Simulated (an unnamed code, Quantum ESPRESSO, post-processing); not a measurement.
# Os(0001), 4 layers, one monolayer of H on top sites against a metal electrode, part 4 of 6

How does the Fermi level of Os(0001), 4 layers, one monolayer of H on top sites move as charge is added against a counter-electrode?

Quantum ESPRESSO 7.5; plane-wave DFT, PBE, GBRV ultrasoft pseudopotentials; geometry by the unnamed code with PAW datasets.

So far. Step 6 (Self-consistent run: charge 0.0098 e): The electrode's potential over the Fermi level goes from 6.033 to 7.883 eV, the far face's from 5.402 to 5.408 eV. Step 7 (SCF with pw.x: charge 0.0195 e): The electrode's potential over the Fermi level goes from 7.883 to 9.719 eV, the far face's from 5.408 to 5.410 eV.

## (8) SCF with pw.x: charge 0.039 e

Contents of q5.in:

```
&control
  prefix = 'q5'
  outdir = './out'
  pseudo_dir = './pseudo'
  calculation = 'scf'
  tprnfor = .true.
/
&system
  ibrav = 0
  nat = 5
  ntyp = 2
  ecutwfc = 40
  ecutrho = 200
  occupations = 'smearing'
  smearing = 'mv'
  degauss = 0.02
  assume_isolated = 'esm'
  esm_bc = 'bc3'
  tot_charge = 0.039
/
&electrons
  conv_thr = 1e-08
  mixing_beta = 0.4
  electron_maxstep = 120
  mixing_mode = 'local-TF'
  startingpot = 'file'
/
ATOMIC_SPECIES
  Os  190.2300  os_pbe_v1.2.uspp.F.UPF
  H   1.0080  h_pbe_v1.4.uspp.F.UPF
CELL_PARAMETERS angstrom
  2.74000000001769 0.00000000000000 0.00000000000000
  1.37000000000884 2.37290960638468 0.00000000000000
  0.00000000000000 0.00000000000000 24.48969000000000
ATOMIC_POSITIONS crystal
  Os  0.666666666667 0.666666666667 -0.119650732986
  Os  0.000000000000 0.000000000000 -0.031318459286
  Os  0.666666666667 0.666666666667 0.056804528220
  Os  -0.000000000000 0.000000000000 0.144660346674
  H   -0.000000000000 0.000000000000 0.211526130347
K_POINTS automatic
  12 12 1 0 0 0
```

Command:

```bash
cp -r out/q4.save out/q5.save
OMP_NUM_THREADS=1 mpirun -n 4 pw.x -nk 4 -in q5.in > q5.out
```

The log of the run:

```text
[banner, memory and clock lines left out]
Program PWSCF v.7.5 starts
[...]
Message from routine setup:
[...]
number of electrons       =        64.96
     number of Kohn-Sham states=           39
     kinetic-energy cutoff     =      40.0000  Ry
     charge density cutoff     =     200.0000  Ry
[...]
number of k points=    19  Marzari-Vanderbilt smearing, width (Ry)=  0.0200
[...]
Dense  grid:    51371 G-vectors     FFT dimensions: (  24,  24, 216)
[...]
The initial density is read from file :
[...]
negative rho (up, down):  5.025E-01 0.000E+00
     Starting wfcs are   53 randomized atomic wfcs
[...]
negative rho (up, down):  5.017E-01 0.000E+00
[...]
estimated scf accuracy    <       4.79488378 Ry
[...]
negative rho (up, down):  5.023E-01 0.000E+00
[...]
estimated scf accuracy    <       0.39976368 Ry
[...]
negative rho (up, down):  5.033E-01 0.000E+00
[...]
estimated scf accuracy    <       0.04116295 Ry
[...]
negative rho (up, down):  5.030E-01 0.000E+00
[...]
estimated scf accuracy    <       0.03075355 Ry
[...]
negative rho (up, down):  5.030E-01 0.000E+00
[...]
estimated scf accuracy    <       0.00261673 Ry
[...]
negative rho (up, down):  5.027E-01 0.000E+00
[...]
estimated scf accuracy    <       0.01043450 Ry
[...]
negative rho (up, down):  5.023E-01 0.000E+00
[...]
estimated scf accuracy    <       0.00270331 Ry
[...]
negative rho (up, down):  5.023E-01 0.000E+00
[...]
estimated scf accuracy    <       0.00120831 Ry
[...]
negative rho (up, down):  5.023E-01 0.000E+00
[...]
estimated scf accuracy    <       0.00113271 Ry
[...]
negative rho (up, down):  5.023E-01 0.000E+00
[...]
estimated scf accuracy    <       0.00120770 Ry
[...]
negative rho (up, down):  5.028E-01 0.000E+00
[...]
estimated scf accuracy    <       0.00074480 Ry
[...]
negative rho (up, down):  5.018E-01 0.000E+00
[...]
estimated scf accuracy    <       0.00291201 Ry
[...]
negative rho (up, down):  5.018E-01 0.000E+00
[...]
estimated scf accuracy    <       0.00263600 Ry
[...]
negative rho (up, down):  5.019E-01 0.000E+00
[...]
estimated scf accuracy    <       0.00252696 Ry
[...]
negative rho (up, down):  5.019E-01 0.000E+00
[...]
estimated scf accuracy    <       0.00178857 Ry
[...]
negative rho (up, down):  5.018E-01 0.000E+00
[...]
estimated scf accuracy    <       0.00167580 Ry
[...]
negative rho (up, down):  5.020E-01 0.000E+00
[...]
estimated scf accuracy    <       0.00064690 Ry
[...]
negative rho (up, down):  5.023E-01 0.000E+00
[...]
estimated scf accuracy    <       0.00039063 Ry
[...]
negative rho (up, down):  5.023E-01 0.000E+00
[...]
estimated scf accuracy    <       0.00010459 Ry
[...]
negative rho (up, down):  5.023E-01 0.000E+00
[...]
estimated scf accuracy    <       0.00007570 Ry
[...]
negative rho (up, down):  5.023E-01 0.000E+00
[...]
estimated scf accuracy    <       0.00003939 Ry
[...]
negative rho (up, down):  5.025E-01 0.000E+00
[...]
estimated scf accuracy    <       0.00003968 Ry
[...]
negative rho (up, down):  5.026E-01 0.000E+00
[...]
estimated scf accuracy    <       0.00001533 Ry
[...]
negative rho (up, down):  5.025E-01 0.000E+00
[...]
estimated scf accuracy    <       0.00000589 Ry
[...]
negative rho (up, down):  5.025E-01 0.000E+00
[...]
estimated scf accuracy    <       0.00000501 Ry
[...]
negative rho (up, down):  5.026E-01 0.000E+00
[...]
estimated scf accuracy    <       0.00000241 Ry
[...]
negative rho (up, down):  5.026E-01 0.000E+00
[...]
estimated scf accuracy    <       0.00000151 Ry
[...]
negative rho (up, down):  5.026E-01 0.000E+00
[...]
estimated scf accuracy    <       0.00000067 Ry
[...]
negative rho (up, down):  5.026E-01 0.000E+00
[...]
estimated scf accuracy    <       0.00000003 Ry
[...]
negative rho (up, down):  5.026E-01 0.000E+00
[...]
estimated scf accuracy    <       0.00000002 Ry
[...]
negative rho (up, down):  5.026E-01 0.000E+00
[...]
estimated scf accuracy    <       0.00000003 Ry
[...]
negative rho (up, down):  5.026E-01 0.000E+00
[...]
estimated scf accuracy    <       0.00000001 Ry
[...]
negative rho (up, down):  5.027E-01 0.000E+00
[...]
estimated scf accuracy    <       0.00000001 Ry
[...]
negative rho (up, down):  5.027E-01 0.000E+00
[...]
the Fermi energy is   -13.4202 ev
!    total energy              =    -795.30144873 Ry
     estimated scf accuracy    <          7.8E-10 Ry
     smearing contrib. (-TS)   =       0.00117579 Ry
     internal energy E=F+TS    =    -795.30262452 Ry
[...]
one-electron contribution =  -90093.24650938 Ry
     hartree contribution      =   45000.15230024 Ry
     xc contribution           =    -150.30854651 Ry
     ewald contribution        =   44448.10013113 Ry
     convergence has been achieved in  34 iterations
     negative rho (up, down):  5.027E-01 0.000E+00
[...]
Total force =     0.024740     Total SCF correction =     0.000226
[...]
```

This step gave:

```
Fermi energy                                                   : -13.42 eV
vacuum line at the lower end of the cell, over the Fermi level : 5.413 eV
slope of the potential above                                   : 1.085 eV/Å
vacuum line at the upper end of the cell, over the Fermi level : 13.42 eV
```

The electrode's potential over the Fermi level goes from 9.719 to 13.421 eV, the far face's from 5.410 to 5.413 eV.

Gauss's law asks for a slope of 180.95 q/A = 1.085 eV/Å in the gap; the run gives 1.085.

Each curve counts from the Fermi level of its own run.

The potential energy (potential at -0.0195 e) oscillates, so the rows of the table below give means over windows of 1.13 Å about each position, cut where the curve ends. Its maxima inside the range that stand out by 2 % of the span (Å: eV): -3.0: -10.6, -1.8: -2.81, -0.8: -11.2, 0.3: -3.00, 1.4: -11.0, 2.5: -2.91, 3.5: -10.6, 6.3: 5.42. Its minima: -3.3: -13.6, -2.5: -14.0, -1.1: -14.3, -0.3: -14.4, 1.0: -14.2, 1.8: -14.2, 3.2: -13.9, 4.0: -13.6.

The runs together. Potential energy against z; means over each step:

```csv
z (Å),potential at -0.0195 e (eV),potential at -0.0098 e (eV),potential at 0 e (eV),potential at 0.0098 e (eV),potential at 0.0195 e (eV),potential at 0.039 e (eV)
-11.68,5.40,5.40,5.40,5.41,5.41,5.41
-10.55,5.40,5.40,5.40,5.41,5.41,5.41
-9.42,5.40,5.40,5.40,5.41,5.41,5.41
-8.29,5.40,5.40,5.40,5.41,5.41,5.41
-7.16,5.40,5.40,5.40,5.41,5.41,5.41
-6.03,5.36,5.37,5.37,5.37,5.37,5.38
-4.90,4.71,4.71,4.71,4.72,4.72,4.72
-3.77,-5.02,-5.01,-5.01,-5.01,-5.01,-5.00
-2.64,-11.2,-11.2,-11.2,-11.2,-11.2,-11.2
-1.51,-8.36,-8.36,-8.36,-8.35,-8.35,-8.35
-0.38,-10.9,-10.9,-10.9,-10.9,-10.9,-10.9
0.75,-9.04,-9.03,-9.03,-9.02,-9.02,-9.01
1.88,-9.95,-9.95,-9.94,-9.94,-9.93,-9.93
3.01,-9.56,-9.56,-9.56,-9.55,-9.55,-9.55
4.14,-7.60,-7.59,-7.58,-7.57,-7.56,-7.53
5.27,3.19,3.25,3.31,3.38,3.44,3.57
6.40,5.33,5.59,5.85,6.12,6.39,6.94
7.53,4.92,5.47,6.03,6.59,7.16,8.31
8.66,4.31,5.16,6.03,6.91,7.78,9.54
9.79,3.70,4.86,6.03,7.22,8.39,10.8
10.92,3.09,4.55,6.03,7.52,9.00,12.0
12.05,2.61,4.31,6.03,7.76,9.48,12.9
```

## (9) Potential against charge, and the capacitance

Read from the output:

* mean capacitance (straight-line fit): 1.304 μF/cm²
* effective gap ε₀/C: 6.789 Å

Electrode's potential less the Fermi level against charge of the slab:

```csv
charge of the slab (1e13 e/cm²),electrode's potential less the Fermi level (eV)
-3.00,2.37
-1.51,4.19
0.00,6.03
1.51,7.88
3.00,9.72
6.00,13.4
```

Table of differential capacitance by charge of the slab:

```csv
charge of the slab (1e13 e/cm²),differential capacitance (μF/cm²)
-2.25,1.31
-0.75,1.31
0.75,1.30
2.25,1.30
4.50,1.30
```

## (10) Self-consistent run: constant Fermi level -4.0 eV

GC-SCF turns the question round: the Fermi level is set (gcscf_mu, against the electrode) and the charge is found.

mu0.in, as its differences from the input of step 8:

```diff
@@ -1,3 +1,3 @@
 &control
-  prefix = 'q5'
+  prefix = 'mu0'
   outdir = './out'
@@ -18,10 +18,14 @@
   esm_bc = 'bc3'
-  tot_charge = 0.039
+  lgcscf = .true.
+  gcscf_mu = -4.0
+  gcscf_conv_thr = 0.001
 /
 &electrons
-  conv_thr = 1e-08
-  mixing_beta = 0.4
-  electron_maxstep = 120
-  mixing_mode = 'local-TF'
-  startingpot = 'file'
+  conv_thr = 1e-09
+  mixing_beta = 0.2
+  electron_maxstep = 160
+  mixing_mode = 'TF'
+  diagonalization = 'rmm-davidson'
+  diago_rmm_conv = .false.
+  diago_full_acc = .true.
 /
```

Command:

```bash
OMP_NUM_THREADS=1 mpirun -n 4 pw.x -nk 4 -in mu0.in > mu0.out
```

The log of the run:

```text
[banner, memory and clock lines left out]
Program PWSCF v.7.5 starts
[citation notice left out]

[...]
Message from routine iosys:
[...]
Message from routine setup:
[...]
bravais-lattice index     =            0
     lattice parameter (alat)  =       5.1778  a.u.
     unit-cell volume          =    1074.5129 (a.u.)^3
     number of atoms/cell      =            5
     number of atomic types    =            2
     number of electrons       =        65.00
     number of Kohn-Sham states=           40
     kinetic-energy cutoff     =      40.0000  Ry
     charge density cutoff     =     200.0000  Ry
     scf convergence threshold =      1.0E-09
     mixing beta               =       0.2000
     number of iterations used =            8  TF        mixing
     Exchange-correlation=  SLA  PW   PBX  PBC
                           (   1   4   3   4   0   0   0)

     Effective Screening Medium Method
     Boundary Conditions: Vacuum-Slab-Metal
     total charge in unit cell        =   0.0000
     grid points for fit at edges     =        4

     >>>>> Grand-Canonical SCF is activated <<<<<
     Initial Total Charge  =     0.000000 e
     Target Fermi Energy   =    -4.000000 eV
     Thr. of Fermi Energy  =     0.001000 eV
     Wave-shift of Kerker  =     0.400000 bohr^-1
     Wave-shift of Hartree =     1.500000 bohr^-1
     Mixing Rate of Fermi  =     0.050000

[...]
PseudoPot. # 1 for Os read from file:
     ./pseudo/os_pbe_v1.2.uspp.F.UPF
     Pseudo is Ultrasoft + core correction, Zval = 16.0
     Generated by new atomic code, or converted to UPF format
     Using radial grid of  983 points,  8 beta functions with:
                l(1) =   0
                l(2) =   0
                l(3) =   1
                l(4) =   1
                l(5) =   2
                l(6) =   2
                l(7) =   3
                l(8) =   3
     Q(r) pseudized with  8 coefficients,  rinner =    1.150   1.150   1.150
                                                       1.150   1.150   1.150
                                                       1.150

     PseudoPot. # 2 for H  read from file:
     ./pseudo/h_pbe_v1.4.uspp.F.UPF
     Pseudo is Ultrasoft, Zval =  1.0
     Generated by new atomic code, or converted to UPF format
     Using radial grid of  615 points,  2 beta functions with:
                l(1) =   0
                l(2) =   0
     Q(r) pseudized with  8 coefficients,  rinner =    0.700

     atomic species   valence    mass     pseudopotential
     Os               16.00   190.23000     Os( 1.00)
     H                 1.00     1.00800     H ( 1.00)

      6 Sym. Ops. (no inversion) found

[...]
number of k points=    19  Marzari-Vanderbilt smearing, width (Ry)=  0.0200
[...]
Dense  grid:    51371 G-vectors     FFT dimensions: (  24,  24, 216)

     Smooth grid:    36919 G-vectors     FFT dimensions: (  24,  24, 192)

     Initial potential from superposition of free atoms

     starting charge      62.9998, renormalised to      65.0000

     negative rho (up, down):  5.082E-01 0.000E+00
     Starting wfcs are   53 randomized atomic wfcs

     Self-consistent Calculation

     iteration #  1     ecut=    40.00 Ry     beta= 0.20
     Davidson diagonalization with overlap
     ethr =  1.00E-05,  avg # of iterations = 54.5

     negative rho (up, down):  5.044E-01 0.000E+00

     total energy              =    -795.13141040 Ry
     estimated scf accuracy    <       0.58907064 Ry

     total charge of GC-SCF    =      -0.01026889 e
     the Fermi energy          =      -6.75031430 eV
                        (error :       2.75031430 eV)

     iteration #  2     ecut=    40.00 Ry     beta= 0.20
[...]
negative rho (up, down):  5.034E-01 0.000E+00

[...]
total energy              =    -795.28726317 Ry
     estimated scf accuracy    <       0.58344927 Ry

     total charge of GC-SCF    =      -0.00749581 e
     the Fermi energy          =      -2.27372907 eV
                        (error :       1.72627093 eV)

     iteration #  3     ecut=    40.00 Ry     beta= 0.20
     RMM-DIIS diagonalization
     c_bands:  2 eigenvalues not converged
[...]
negative rho (up, down):  5.000E-01 0.000E+00

[...]
total energy              =    -795.21962440 Ry
     estimated scf accuracy    <       0.22587197 Ry

     total charge of GC-SCF    =      -0.01197756 e
     the Fermi energy          =      -4.66506095 eV
                        (error :       0.66506095 eV)

     iteration #  4     ecut=    40.00 Ry     beta= 0.20
     RMM-DIIS diagonalization
     c_bands:  2 eigenvalues not converged
[...]
negative rho (up, down):  5.008E-01 0.000E+00

[...]
total energy              =    -795.31845447 Ry
     estimated scf accuracy    <       0.03130042 Ry

     total charge of GC-SCF    =      -0.01320958 e
     the Fermi energy          =      -5.26133029 eV
                        (error :       1.26133029 eV)

     iteration #  5     ecut=    40.00 Ry     beta= 0.20
[...]
negative rho (up, down):  5.020E-01 0.000E+00

[...]
total energy              =    -795.32801698 Ry
     estimated scf accuracy    <       0.00418876 Ry

     total charge of GC-SCF    =      -0.01499817 e
     the Fermi energy          =      -4.29201750 eV
                        (error :       0.29201750 eV)

     iteration #  6     ecut=    40.00 Ry     beta= 0.20
     RMM-DIIS diagonalization
[...]
negative rho (up, down):  5.028E-01 0.000E+00

[...]
total energy              =    -795.33017735 Ry
     estimated scf accuracy    <       0.00312566 Ry

     total charge of GC-SCF    =      -0.01523577 e
     the Fermi energy          =      -3.68614176 eV
                        (error :       0.31385824 eV)

[...]
iteration # 27     ecut=    40.00 Ry     beta= 0.20
     RMM-DIIS diagonalization
[...]
negative rho (up, down):  5.027E-01 0.000E+00

[...]
total energy              =    -795.33074457 Ry
     estimated scf accuracy    <          3.3E-09 Ry

     total charge of GC-SCF    =      -0.01092664 e
     the Fermi energy          =      -3.99824803 eV
                        (error :       0.00175197 eV)

     iteration # 28     ecut=    40.00 Ry     beta= 0.20
     RMM-DIIS diagonalization
[...]
negative rho (up, down):  5.027E-01 0.000E+00

[...]
total energy              =    -795.33065572 Ry
     estimated scf accuracy    <          1.7E-09 Ry

     total charge of GC-SCF    =      -0.01089972 e
     the Fermi energy          =      -3.99864673 eV
                        (error :       0.00135327 eV)

     iteration # 29     ecut=    40.00 Ry     beta= 0.20
     RMM-DIIS diagonalization
[...]
negative rho (up, down):  5.027E-01 0.000E+00

[...]
total energy              =    -795.33055252 Ry
     estimated scf accuracy    <          1.2E-09 Ry

     total charge of GC-SCF    =      -0.01089288 e
     the Fermi energy          =      -3.99900802 eV
                        (error :       0.00099198 eV)

     iteration # 30     ecut=    40.00 Ry     beta= 0.20
[...]
negative rho (up, down):  5.027E-01 0.000E+00

[...]
End of self-consistent calculation

          k = 0.0000 0.0000 0.0000 (  4569 PWs)   bands (ev):

   -90.7650 -90.5538 -90.3167 -90.2321 -50.4858 -50.0190 -49.7652 -49.7652
   -49.5905 -49.5431 -49.5431 -49.3995 -49.2715 -49.2715 -49.2149 -49.2149
   -14.2779 -12.7611 -11.4713 -11.3824  -9.0545  -7.1611  -7.1611  -6.9528
    -6.9342  -6.9342  -6.9258  -6.2540  -6.2540  -6.1097  -6.1097  -5.5388
    -4.7319  -4.7319  -3.9110  -3.4756  -3.4756  -2.5006  -2.5006  -2.1945

          k = 0.0000 0.0962 0.0000 (  4567 PWs)   bands (ev):

   -90.7609 -90.5501 -90.3132 -90.2286 -50.4691 -50.0253 -49.8071 -49.7785
   -49.6320 -49.5547 -49.5474 -49.4050 -49.3167 -49.2827 -49.2596 -49.2258
   -14.0064 -12.5037 -11.2075 -11.1072  -8.9971  -7.4545  -7.3231  -7.2121
    -6.9492  -6.7753  -6.7519  -6.3805  -6.2023  -6.0649  -5.9104  -5.6684
    -4.9926  -4.8131  -4.4537  -3.5539  -3.4397  -2.5070  -2.1966  -2.1056

[...]
the Fermi energy is    -3.9990 ev

!    total energy              =    -795.33012024 Ry
     estimated scf accuracy    <          7.5E-10 Ry

!    total charge of GC-SCF    =      -0.01075681 e
     smearing contrib. (-TS)   =       0.00112899 Ry
     internal energy E=F+TS    =    -795.33124923 Ry

     The total energy is F=E-TS. E is the sum of the following terms:
     one-electron contribution =  -90138.08181541 Ry
     hartree contribution      =   45044.98527890 Ry
     xc contribution           =    -150.33800629 Ry
     ewald contribution        =   44448.10013113 Ry
     pot.stat. contrib. (-muN) =       0.00316244 Ry

     convergence has been achieved in  30 iterations

     negative rho (up, down):  5.027E-01 0.000E+00

     Forces acting on atoms (cartesian axes, Ry/au):

     atom    1 type  1   force =     0.00000000    0.00000000    0.01765293
     atom    2 type  1   force =     0.00000000    0.00000000   -0.01677162
     atom    3 type  1   force =     0.00000000    0.00000000    0.00039340
     atom    4 type  1   force =     0.00000000    0.00000000   -0.00129419
     atom    5 type  2   force =     0.00000000    0.00000000    0.00050828

     Total force =     0.024393     Total SCF correction =     0.001047

[...]
```

This step gave:

| Item | Value |
| --- | --- |
| Fermi energy | -3.999 eV |
| charge found by GC-SCF | -0.01076 e |
| vacuum line at the lower end of the cell, over the Fermi level | 5.386 eV |
| slope of the potential above | -0.2992 eV/Å |
| vacuum line at the upper end of the cell, over the Fermi level | 3.999 eV |

The potential energy, planar mean oscillates, so the rows of the table below give means over windows of 1.13 Å about each position, cut where the curve ends. Its maxima inside the range that stand out by 2 % of the span (Å: eV): -3.0: -10.6, -1.8: -2.82, -0.8: -11.2, 0.3: -3.01, 1.4: -11.0, 2.5: -2.92, 3.5: -10.7, 6.5: 5.63. Its minima: -3.3: -13.6, -2.5: -14.0, -1.1: -14.4, -0.3: -14.5, 1.0: -14.2, 1.8: -14.2, 3.2: -13.9, 4.0: -13.6.

Electrostatic potential energy of an electron; zero at the Fermi level. Table of potential energy, planar mean by z; means over each step:

```csv
z (Å),"potential energy, planar mean (eV)"
-11.68,5.39
-10.55,5.39
-9.42,5.39
-8.29,5.39
-7.16,5.38
-6.03,5.35
-4.90,4.70
-3.77,-5.03
-2.64,-11.2
-1.51,-8.37
-0.38,-10.9
0.75,-9.04
1.88,-9.96
3.01,-9.57
4.14,-7.60
5.27,3.23
6.40,5.55
7.53,5.40
8.66,5.07
9.79,4.73
10.92,4.39
12.05,4.13
```

Gauss's law asks for a slope of 180.95 q/A = -0.299 eV/Å in the gap; the run gives -0.299.

(Continued in part 5 of 6.)

[Logs are printed without paths, hosts, clocks, repeated set-up lines and the standing remarks that a program may print on its own settings, such as how far it seeks lower states.]

[Hosts, paths, dates, database ids (printed as entryN), source tags and the programs' standing remarks are cut or masked in the printed files.]

[Maps of the electrostatic potential energy from the unnamed code leave out the sawtooth potential of an applied field or a dipole correction, so their vacuum need not be flat; planar profiles and work functions include it.]
